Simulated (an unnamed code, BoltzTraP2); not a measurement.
# CdF2 (invented, CdI2 type): band edges, effective masses and transport, part 2 of 4

Wanted: the gap, valleys, effective masses and constant-relaxation-time transport of CdF2 (invented, CdI2 type).

unnamed code; DFT PBE+D3(BJ)-ATM, scalar-relativistic, plane waves, PAW.

So far, gap on the ground-state mesh (eV): step 2 (a first look on a coarse mesh) 3.22; step 3 (relaxing cell and atoms, k-mesh 9×9×4) 3.17.

## Step 4: Relaxing the structure

Band edges move by tens of meV for each per cent of volume, so cell and ions are relaxed before anything is read from the bands.

input.yaml

```yaml
crystal:
  lattice:
    - [3.5358480808, 0.0, 0.0]
    - [-1.7679240404, 3.0621342619, 0.0]
    - [0.0, 0.0, 4.3069880258]
  atoms:
    - { symbol: Cd, position: [0.0, 0.0, 0.0] }
    - { symbol: F, position: [0.3333333333, 0.6666666667, 0.2315710761] }
    - { symbol: F, position: [0.6666666667, 0.3333333333, 0.7684289239] }
kpoints:
  mp_grid: { grid: [9, 9, 6] }
hamiltonian:
  xc: pbe
  dispersion: d3bjatm
scf:
  occupations: { method: gaussian, width: 0.02 }
output:
  forces: true
  stress: true
  eigenvalues: true
  write_density: true
  write_potential: true
  elf: true
  volumetric_format: npy
relax:
  adjacent_minimum: "off"
  f_tol: 0.005
  max_steps: 80
  cell: { stress_tol: 0.05 }
```

Run with:

```sh
$ dft run input.yaml --threads 2 --pin off --max-ram 5120MiB --backend cpu --events-out ev --progress --plain --runs-dir out
```

Numbers of over 12 decimals in the logs are rounded to 6 here.

Output:

```text
[...]
Crystal: 3 atoms, lattice volume = 46.633 Å³
Basis set: ecut = 420 eV, 921 PW (Γ), exchange–correlation on 48×48×60 points (8 copies of the dense FFT grid, shifted against one another)
Bands: 21, of which v1, the nominal top of the filled ones, is band 17 counted from 1 (16 counted from 0)
Symmetry: 12 space group operations
[...]
k-points: 62 of 486
[...]
SCF iter   1: F=—  HF=-9872.326868 eV  |F-HF|=—  |Δ(HF+E_count)|=         —  Δρ=1.09e-3  dr2=2.33e-4  ethr=1.77e-3  ⟨swp⟩=5.1  Hψ=5638  notcnv=0
[...]
SCF iter   6: F=-9872.328395 eV  HF=-9872.328395 eV  |F-HF|=2.22e-10  |Δ(HF+E_count)|=   1.26e-7  Δρ=5.14e-6  dr2=1.10e-8  ethr=1.58e-10  ⟨swp⟩=5.0  Hψ=7242  notcnv=0
SCF 1 converged in 6 iterations: F = -9872.328395 eV  dr2 = 1.10e-8
[...]
relax step   1: F+E_penalty+E_count = -9872.32839524 eV  Δ(F+E_penalty+E_count) = +0.000e0 eV  max|allowed force component| = 9.405e-4 eV/Å  Δτ_max = 0.0000 Å  P = +0.010 GPa  Ω = 46.633 Å³  (6 SCF iters, dr2 threshold 1.00e-7 eV, accepted)
Crystal: 3 atoms, lattice volume = 46.518 Å³
[...]
SCF iter   5: F=-9872.329005 eV  HF=-9872.329005 eV  |F-HF|=1.67e-8  |Δ(HF+E_count)|=   1.80e-7  Δρ=7.81e-6  dr2=2.08e-8  ethr=2.23e-10  ⟨swp⟩=8.0  Hψ=8171  notcnv=0
SCF 2 converged in 5 iterations: F = -9872.329005 eV  dr2 = 2.08e-8
relax step   2: F+E_penalty+E_count = -9872.32900488 eV  Δ(F+E_penalty+E_count) = -6.096e-4 eV  max|allowed force component| = 7.041e-4 eV/Å  Δτ_max = 0.0021 Å  P = -0.014 GPa  Ω = 46.518 Å³  energy of the carried Pulay correction = +4.330e-4 eV  (5 SCF iters, dr2 threshold 7.58e-8 eV, accepted)
Crystal: 3 atoms, lattice volume = 46.392 Å³
[...]
SCF iter   5: F=-9872.329522 eV  HF=-9872.329522 eV  |F-HF|=1.74e-8  |Δ(HF+E_count)|=   1.68e-7  Δρ=8.11e-6  dr2=2.16e-8  ethr=6.36e-11  ⟨swp⟩=5.0  Hψ=7713  notcnv=0
SCF 3 converged in 5 iterations: F = -9872.329522 eV  dr2 = 2.16e-8
relax step   3: F+E_penalty+E_count = -9872.32952243 eV  Δ(F+E_penalty+E_count) = -5.175e-4 eV  max|allowed force component| = 1.304e-4 eV/Å  Δτ_max = 0.0020 Å  P = +0.001 GPa  Ω = 46.392 Å³  energy of the carried Pulay correction = +8.989e-4 eV  (5 SCF iters, dr2 threshold 2.16e-8 eV, accepted)
[...]
relax step   4: F+E_penalty+E_count = -9872.32860615 eV  Δ(F+E_penalty+E_count) = +9.163e-4 eV  max|allowed force component| = 4.999e-6 eV/Å  Δτ_max = 0.0000 Å  P = -0.034 GPa  Ω = 46.392 Å³  stress off target by 8.23e-2 GPa  SCF on the basis re-selected at this cell (its energy is not comparable with the rows above)  (6 SCF iters)
[...]
relax step   5: F+E_penalty+E_count = -9872.32915166 eV  Δ(F+E_penalty+E_count) = -5.455e-4 eV  max|allowed force component| = 2.108e-3 eV/Å  Δτ_max = 0.0028 Å  P = -0.006 GPa  Ω = 46.252 Å³  energy of the carried Pulay correction = +5.082e-4 eV  (6 SCF iters, dr2 threshold 1.69e-8 eV, accepted)
[...]
SCF iter   5: F=-9872.328667 eV  HF=-9872.328667 eV  |F-HF|=1.82e-11  |Δ(HF+E_count)|=  5.28e-11  Δρ=1.42e-7  dr2=1.79e-11  ethr=1.00e-12  ⟨swp⟩=5.0  Hψ=5090  notcnv=0
SCF 6 converged in 5 iterations: F = -9872.328667 eV  dr2 = 1.79e-11
relax step   6: F+E_penalty+E_count = -9872.32866685 eV  Δ(F+E_penalty+E_count) = +4.848e-4 eV  max|allowed force component| = 2.070e-3 eV/Å  Δτ_max = 0.0000 Å  P = -0.018 GPa  Ω = 46.252 Å³  stress off target by 4.13e-2 GPa  SCF on the basis re-selected at this cell (its energy is not comparable with the rows above)  (5 SCF iters)
[...]
SCF converged after 5 iterations
Free energy (F): -9872.328667 eV
[...]
Internal energy: -9872.328667 eV  (E = F + TS)
E sigma→0 (E₀):  -9872.328667 eV
Fermi energy:    5.644160 eV
[...]
--- Forces (eV/Å), atoms counted from 1 ---
  atom   1  Cd    -0.00000000     0.00000000     0.00000000
  atom   2  F      0.00000000    -0.00000000    -0.00206951
  atom   3  F      0.00000000     0.00000000     0.00206951
  max |Σ_I F_I| component: 3.47e-18 eV/Å
--- Stress (GPa, compression-positive) ---
       -0.005677       0.000000      -0.000000
        0.000000      -0.005677      -0.000000
       -0.000000      -0.000000      -0.041298
  P = ⅓ Tr σ = -0.0176 GPa (-0.176 kbar)
--- Band table (eV; the first three rows and the last of 62) ---
  k-point 0: bands = [... 13 lower, 2.8705, 3.6092, 3.9322, 3.9322, 7.2133, 13.6758, 18.4006, 18.8542]
  k-point 1: bands = [... 13 lower, 2.8386, 3.3780, 3.9675, 3.9675, 7.5955, 13.0651, 18.9200, 18.9200]
  k-point 2: bands = [... 13 lower, 2.7790, 2.9457, 4.0330, 4.0330, 8.4558, 11.8704, 19.0691, 19.0691]
  k-point 61: bands = [... 13 lower, 2.0342, 2.2675, 3.9593, 3.9593, 12.1253, 13.8369, 15.8357, 15.8357]
--- Relaxed structure (4 steps of the walk, 4 accepted, 2 SCFs on fresh bases) ---
[...]
cell:  # Å, volume = 46.2520 Å³
    - [3.540253, 0.0, 0.0]
    - [-1.770127, 3.065949, 0]
    - [0.0, 0, 4.261193]
  atoms:
    - { symbol: Cd, position: [0, 0, 0] }
    - { symbol: F, position: [0.333333, 0.666667, 0.233188] }
    - { symbol: F, position: [0.666667, 0.333333, 0.766812] }
```

Elapsed: 10 s, on 2 threads of Arm Neoverse V2, shared host; peak memory 0.35 GiB; 20 s of CPU time.

The steps of the relaxation:

```
step  energy less that of the first step (eV)  largest force component (eV/Å)  pressure (GPa)  volume (Å³)
   1                                   0.0000                          0.0009            0.01        46.63
   2                                  -0.0006                          0.0007           -0.01        46.52
   3                                  -0.0011                          0.0001            0.00        46.39
  4*                                  -0.0002                          0.0000           -0.03        46.39
   5                                  -0.0008                          0.0021           -0.01        46.25
  6*                                  -0.0003                          0.0021           -0.02        46.25
```

Relaxation steps marked * repeat the geometry before them on a plane-wave basis chosen anew for their cell, so energy and pressure can jump there.

The run keeps the 12 symmetry operations that it works with, so distortions that break them were not tested.

```csv
"conventional cell, symmetrised",before,after,change
a (Å),3.536,3.540,+0.1 %
b (Å),3.536,3.540,+0.1 %
c (Å),4.307,4.261,-1.1 %
volume (Å³/atom),15.54,15.42,-0.8 %
```

Final coordinates:

```xyz
3
Lattice="3.5403 0.0000 0.0000 -1.7701 3.0659 0.0000 0.0000 0.0000 4.2612" Properties=species:S:1:pos:R:3 pbc="T T T"
Cd    0.0000    0.0000    0.0000
F     0.0000    2.0440    0.9937
F     1.7701    1.0220    3.2675
```

This step gave:

```
free energy                         : -9872.3287 eV
pressure                            : -0.01755 GPa
energy per atom                     : -3290.7762 eV
volume per atom                     : 15.42 Å³
gap on the ground-state mesh        : 3.139 eV
direct gap on the ground-state mesh : 3.281 eV
```

ELF in the ac plane at fractional y = 0.333, with atoms of F within 0.2 Å of it. It is the smooth field of the valence electrons, not physical close to the nuclei.

Ten even steps from '_' (0.00) to '@' (0.82), each cell a mean:
```
....::....__..++%%%%%%**--..
__......__..==%%@@@@@@@@**::
..__..____::**@@%%##%%@@%%==
..________--##@@%%**##@@@@++
..________--##@@@@%%@@@@%%++
..________::**%%@@@@@@@@##==
____________--**%%%%%%##==..
______________::==++++--..__
____....__________..________
..::::::..__________________
..::----::..________________
..::--::::..________________
..........__________________
__......____________________
__........______......______
..........____..--====::..__
```
Columns run along a (3.5 Å), rows up along c (4.3 Å). Atoms in or near the plane, at fractional coordinates: F at (0.67, 0.77).

Electrostatic potential energy in the ac plane at fractional y = 0.333, with atoms of F within 0.2 Å of it. With pseudopotentials it is smooth inside the atoms' cores, unlike the true potential.

Ten even steps from '_' (-32 eV) to '@' (13 eV), each cell a mean:
```
%%########%%%%@@%%##%%@@@@%%
%%%%####%%%%@@##--::::**%%%%
%%%%%%%%%%@@@@==______::##@@
@@@@@@@@@@@@@@--______..**@@
@@@@@@@@@@@@@@++______--%%@@
@@@@@@@@@@@@@@%%++====##@@@@
@@@@@@@@@@@@@@@@@@@@@@@@@@@@
@@@@@@@@@@@@@@@@@@@@@@@@@@@@
@@@@@@@@@@@@@@@@@@@@@@@@@@@@
@@@@@@@@@@@@@@@@@@@@@@@@@@@@
@@@@@@@@@@@@@@@@@@@@@@@@@@@@
@@@@@@@@@@@@@@@@@@@@@@@@@@@@
@@%%%%%%%%@@@@@@@@@@@@@@@@@@
%%%%%%%%%%%%@@@@@@@@@@@@@@@@
%%######%%%%%%@@@@@@@@@@@@%%
####****##%%%%@@@@@@@@@@@@%%
```
Columns run along a (3.5 Å; values clipped at the 3rd and 97th percentile), rows up along c (4.3 Å). Atoms in or near the plane, at fractional coordinates: F at (0.67, 0.77).

Valence density in the ac plane at fractional y = 0.333, with atoms of F within 0.2 Å of it. It is the smooth field of the valence electrons, not physical close to the nuclei.

Ten steps, logarithmic in the rise over the least value, from '0' (0 e/Å³) to '9' (13 e/Å³), each cell a mean:
```
22222123444321
12221224677532
11111236899742
10001236999752
10000136898642
00000124566431
00000012333210
00000000111100
00000000000000
00100000000000
11111000000000
12221100000000
12221100000001
12222100000001
22332110000011
22332111122111
```
Columns run along a (3.5 Å), rows up along c (4.3 Å). Atoms in or near the plane, at fractional coordinates: F at (0.67, 0.77).

## Step 5: Tighter thresholds

The runs that follow take small differences, which need a base closer to rest than an ordinary relaxation gives.

input.yaml

```yaml
crystal:
  lattice:
    - [3.540253274, 0.0, 0.0]
    - [-1.770126637, 3.0659492711, 0.0]
    - [0.0, 0.0, 4.2611932626]
  atoms:
    - { symbol: Cd, position: [0.0, 0.0, 0.0] }
    - { symbol: F, position: [0.3333333333, 0.6666666667, 0.2331883518] }
    - { symbol: F, position: [0.6666666667, 0.3333333333, 0.7668116482] }
kpoints:
  mp_grid: { grid: [9, 9, 6] }
hamiltonian:
  xc: pbe
  dispersion: d3bjatm
scf:
  occupations: { method: fixed }
output:
  forces: true
  stress: true
  eigenvalues: true
relax:
  adjacent_minimum: "off"
  f_tol: 0.001
  max_steps: 60
  cell: { stress_tol: 0.01 }
```

Output:

```text
[...]
Crystal: 3 atoms, lattice volume = 46.252 Å³
Basis set: ecut = 420 eV, 909 PW (Γ), exchange–correlation on 48×48×60 points (8 copies of the dense FFT grid, shifted against one another)
Bands: 21, of which v1, the nominal top of the filled ones, is band 17 counted from 1 (16 counted from 0)
Symmetry: 12 space group operations
[...]
k-points: 62 of 486
[...]
--- Relaxed structure (4 steps of the walk, 4 accepted, 2 SCFs on fresh bases) ---
[...]
cell:  # Å, volume = 46.1757 Å³
    - [3.540888, 0, -7.188682114715076e-19]
    - [-1.770444, 3.066499, 3.5943410573575095e-19]
    - [-8.652591050261707e-19, 0, 4.252636]
  atoms:
    - { symbol: Cd, position: [0, 0, 0] }
    - { symbol: F, position: [0.333333, 0.666667, 0.233430] }
    - { symbol: F, position: [0.666667, 0.333333, 0.766570] }
[key lines of the parts left out:]
SCF converged after 6 iterations
Free energy (F): -9872.328694 eV
Fermi energy:    4.097876 eV
P = ⅓ Tr σ = 0.0002 GPa (0.002 kbar)
```

Wall time 9.8 s (2 threads); peak memory 0.34 GiB; 19 s of CPU time.

The steps of the relaxation:

| step | energy less that of the first step (eV) | largest force component (eV/Å) | pressure (GPa) | volume (Å³) |
| --- | --- | --- | --- | --- |
| 1 | 0.0000 | 0.0020 | -0.02 | 46.25 |
| 2 | -0.0001 | 0.0001 | -0.01 | 46.22 |
| 3 | -0.0003 | 0.0005 | 0.00 | 46.17 |
| 4* | 0.0000 | 0.0005 | -0.01 | 46.17 |
| 5 | 0.0000 | 0.0004 | 0.00 | 46.18 |
| 6* | 0.0000 | 0.0003 | 0.00 | 46.18 |

Relaxation steps marked * repeat the geometry before them on a plane-wave basis chosen anew for their cell, so energy and pressure can jump there.

Forces are held to the 12 operations that the run works with; a distortion that breaks them can't arise in this run.

| conventional cell, symmetrised | before | after | change |
| --- | --- | --- | --- |
| a (Å) | 3.540 | 3.541 | +0.0 % |
| b (Å) | 3.540 | 3.541 | +0.0 % |
| c (Å) | 4.261 | 4.253 | -0.2 % |
| volume (Å³/atom) | 15.42 | 15.39 | -0.2 % |

Final coordinates:

```cif
data_structure
_symmetry_space_group_name_H-M 'P 1'
_symmetry_Int_Tables_number 1
_cell_length_a 3.5409
_cell_length_b 3.5409
_cell_length_c 4.2526
_cell_angle_alpha 90.000
_cell_angle_beta 90.000
_cell_angle_gamma 120.000
_cell_volume 46.18
loop_
_atom_site_label
_atom_site_type_symbol
_atom_site_fract_x
_atom_site_fract_y
_atom_site_fract_z
_atom_site_occupancy
Cd1 Cd 0.00000 0.00000 0.00000 1
F2 F 0.33333 0.66667 0.23343 1
F3 F 0.66667 0.33333 0.76657 1
```

Numbers from this step:

```yaml
pressure: 2.12e-4 GPa
volume_per_atom: 15.39 Å³
gap_on_the_ground_state_mesh: 3.134 eV
direct_gap_on_the_ground_state_mesh: 3.279 eV
```

## Step 6: Bands over the whole zone

A mesh of 18×18×12 points at fixed density shows where the extrema lie and feeds the interpolation.

input.yaml

```yaml
crystal:
  lattice:
    - [3.5408880583, 0.0, 0.0]
    - [-1.7704440291, 3.0664990104, 0.0]
    - [0.0, 0.0, 4.2526356492]
  atoms:
    - { symbol: Cd, position: [0.0, 0.0, 0.0] }
    - { symbol: F, position: [0.3333333333, 0.6666666667, 0.2334302522] }
    - { symbol: F, position: [0.6666666667, 0.3333333333, 0.7665697478] }
kpoints:
  mp_grid: { grid: [9, 9, 6] }
  band_path:
    path:
      - [[0.0, 0.0, 0.0], [0.5, 0.0, 0.0], [0.33333333, 0.33333333, 0.0], [0.0, 0.0, 0.0], [0.0, 0.0, 0.5], [0.5, 0.0, 0.5], [0.33333333, 0.33333333, 0.5], [0.0, 0.0, 0.5]]
      - [[0.5, 0.0, 0.5], [0.5, 0.0, 0.0]]
      - [[0.33333333, 0.33333333, 0.5], [0.33333333, 0.33333333, 0.0]]
    npoints: 8
hamiltonian:
  xc: pbe
  dispersion: d3bjatm
scf:
  occupations: { method: gaussian, width: 0.01 }
  n_extra_bands: 9
output:
  eigenvalues: true
  boltztrap: { nscf_kmesh: [18, 18, 12] }
checkpoint:
  read: start.run
  write: ck
  compress: false
  write_wavefunctions: false
  write_every: 100000
```

Output:

```text
Warning: checkpoint.read: basis.xc_grid differs: saved 2, current 1 (points along each axis for each point of the dense box; where the key is left out runs that use forces, runs that use the stress, dielectric runs by a finite field, finite-displacement phonons, runs of phonons.displacement_patterns under a GGA or a meta-GGA, phonons by method: dfpt, dielectric runs by the response, runs on support functions, runs on [...]
[...]
Crystal: 3 atoms, lattice volume = 46.176 Å³
Basis set: ecut = 420 eV, 909 PW (Γ)
Bands: 26, of which v1, the nominal top of the filled ones, is band 17 counted from 1 (16 counted from 0)
Symmetry: 12 space group operations
[...]
k-points: 62 of 486
[...]
SCF iter   2: F=-9872.328786 eV  HF=-9872.328786 eV  |F-HF|=6.91e-10  |Δ(HF+E_count)|=   1.04e-8  Δρ=5.32e-7  dr2=7.96e-11  ethr=1.07e-12  ⟨swp⟩=4.2  Hψ=5119  notcnv=0
SCF 1 converged in 2 iterations: F = -9872.328786 eV  dr2 = 7.96e-11
[...]
NSCF: frozen V_eff on 75 k-points
[...]
SCF converged after 2 iterations
Free energy (F): -9872.328786 eV
[...]
Internal energy: -9872.328786 eV  (E = F + TS)
E sigma→0 (E₀):  -9872.328786 eV
Fermi energy:    5.664816 eV
[...]
--- Band table (eV; the first three rows and the last of 62) ---
  k-point 0: bands = [... 13 lower, 2.8923, 3.6335, 3.9528, 3.9528, 7.2317, 13.7102, 18.4579, 18.8696, ... 5 higher]
  k-point 1: bands = [... 13 lower, 2.8599, 3.4005, 3.9886, 3.9886, 7.6163, 13.0980, 18.9362, 18.9362, ... 5 higher]
  k-point 2: bands = [... 13 lower, 2.7995, 2.9655, 4.0550, 4.0550, 8.4820, 11.8980, 19.0873, 19.0873, ... 5 higher]
  k-point 61: bands = [... 13 lower, 2.0534, 2.2868, 3.9832, 3.9832, 12.1498, 13.8482, 15.8660, 15.8660, ... 5 higher]
```

It took 8.6 s on 2 threads; peak memory 0.42 GiB; 17 s of CPU time.

Numbers from this step:

```
free energy     : -9872.3288 eV
energy per atom : -3290.7763 eV
```

The electronic bands at the labelled points (eV, zero at the Fermi level of the run; v1 is the highest filled band, c1 the lowest empty one):

```
    point     v4     v3     v2     v1    c1    c2
        Γ  -2.77  -2.03  -1.71  -1.71  1.57  8.04
  halfway  -3.14  -2.48  -1.85  -1.67  3.31  9.43
        M  -3.69  -2.96  -1.94  -1.56  5.57  7.51
  halfway  -3.40  -2.88  -2.03  -1.87  5.72  8.03
        K  -3.21  -2.92  -2.17  -2.17  5.93  9.25
  halfway  -3.19  -2.37  -1.93  -1.81  3.75  9.78
        Γ  -2.77  -2.03  -1.71  -1.71  1.57  8.04
  halfway  -2.84  -2.48  -1.64  -1.64  2.36  6.85
        A  -2.89  -2.89  -1.58  -1.58  3.44  5.48
  halfway  -3.04  -2.47  -2.11  -1.74  4.50  6.49
        L  -3.44  -2.44  -1.96  -1.77  6.01  7.46
  halfway  -3.50  -2.84  -1.84  -1.68  6.22  7.82
        H  -3.61  -3.38  -1.68  -1.68  6.49  8.18
  halfway  -2.93  -2.48  -2.33  -1.65  4.81  6.77
        A  -2.89  -2.89  -1.58  -1.58  3.44  5.48
jump to L  -3.44  -2.44  -1.96  -1.77  6.01  7.46
  halfway  -3.57  -2.73  -1.90  -1.66  5.72  7.82
        M  -3.69  -2.96  -1.94  -1.56  5.57  7.51
jump to H  -3.61  -3.38  -1.68  -1.68  6.49  8.18
  halfway  -3.44  -3.11  -1.89  -1.89  6.13  9.54
        K  -3.21  -2.92  -2.17  -2.17  5.93  9.25
```

The electronic bands as a text plot (rows in eV, shown from -4.8 to 5.5 only):

```
    5.3 |      +      +           +    +         +    +
    4.8 |     +                       +           +
    4.4 |              +                           +
    4.0 |    +                       +              +
    3.5 |               +         +++                ++
    3.1 |   +            +       +
    2.7 |  +                    +
    2.3 | +               +    +
    1.8 |+                 ++++
    1.4 |
    1.0 |
    0.5 |
    0.1 |
   -0.3 |
   -0.7 |
   -1.2 |
   -1.6 |*********      **************************************
   -2.0 |** *******************      *******    ** **  *****  ***
   -2.5 |  **         ****     **   *******       ***  **
   -2.9 |*** *********   *************     **   *******  ***   **
   -3.3 |** ***   *******  *********  *************  ****   *****
   -3.8 |  **  ***       **         ** *    *****  **    ****
   -4.2 |    *****     **             *************    *****
   -4.6 |         *****                                     *****
         Γ      M   K        Γ    A      L   H       A|L  M|H   K
```

On this path the gap is indirect, 3.13 eV, with the valence top at M and the conduction bottom at Γ. The least direct gap is 3.28 eV.

(Continued in part 3 of 4.)

[Launcher and loader lines and one remark on files are left out of these logs.]

[Logs are printed without paths, hosts, clocks, repeated set-up lines and the standing remarks that a program may print on its own settings, such as how far it seeks lower states.]

[Hosts, paths, dates, database ids (printed as entryN), source tags and the programs' standing remarks are cut or masked in the printed files.]
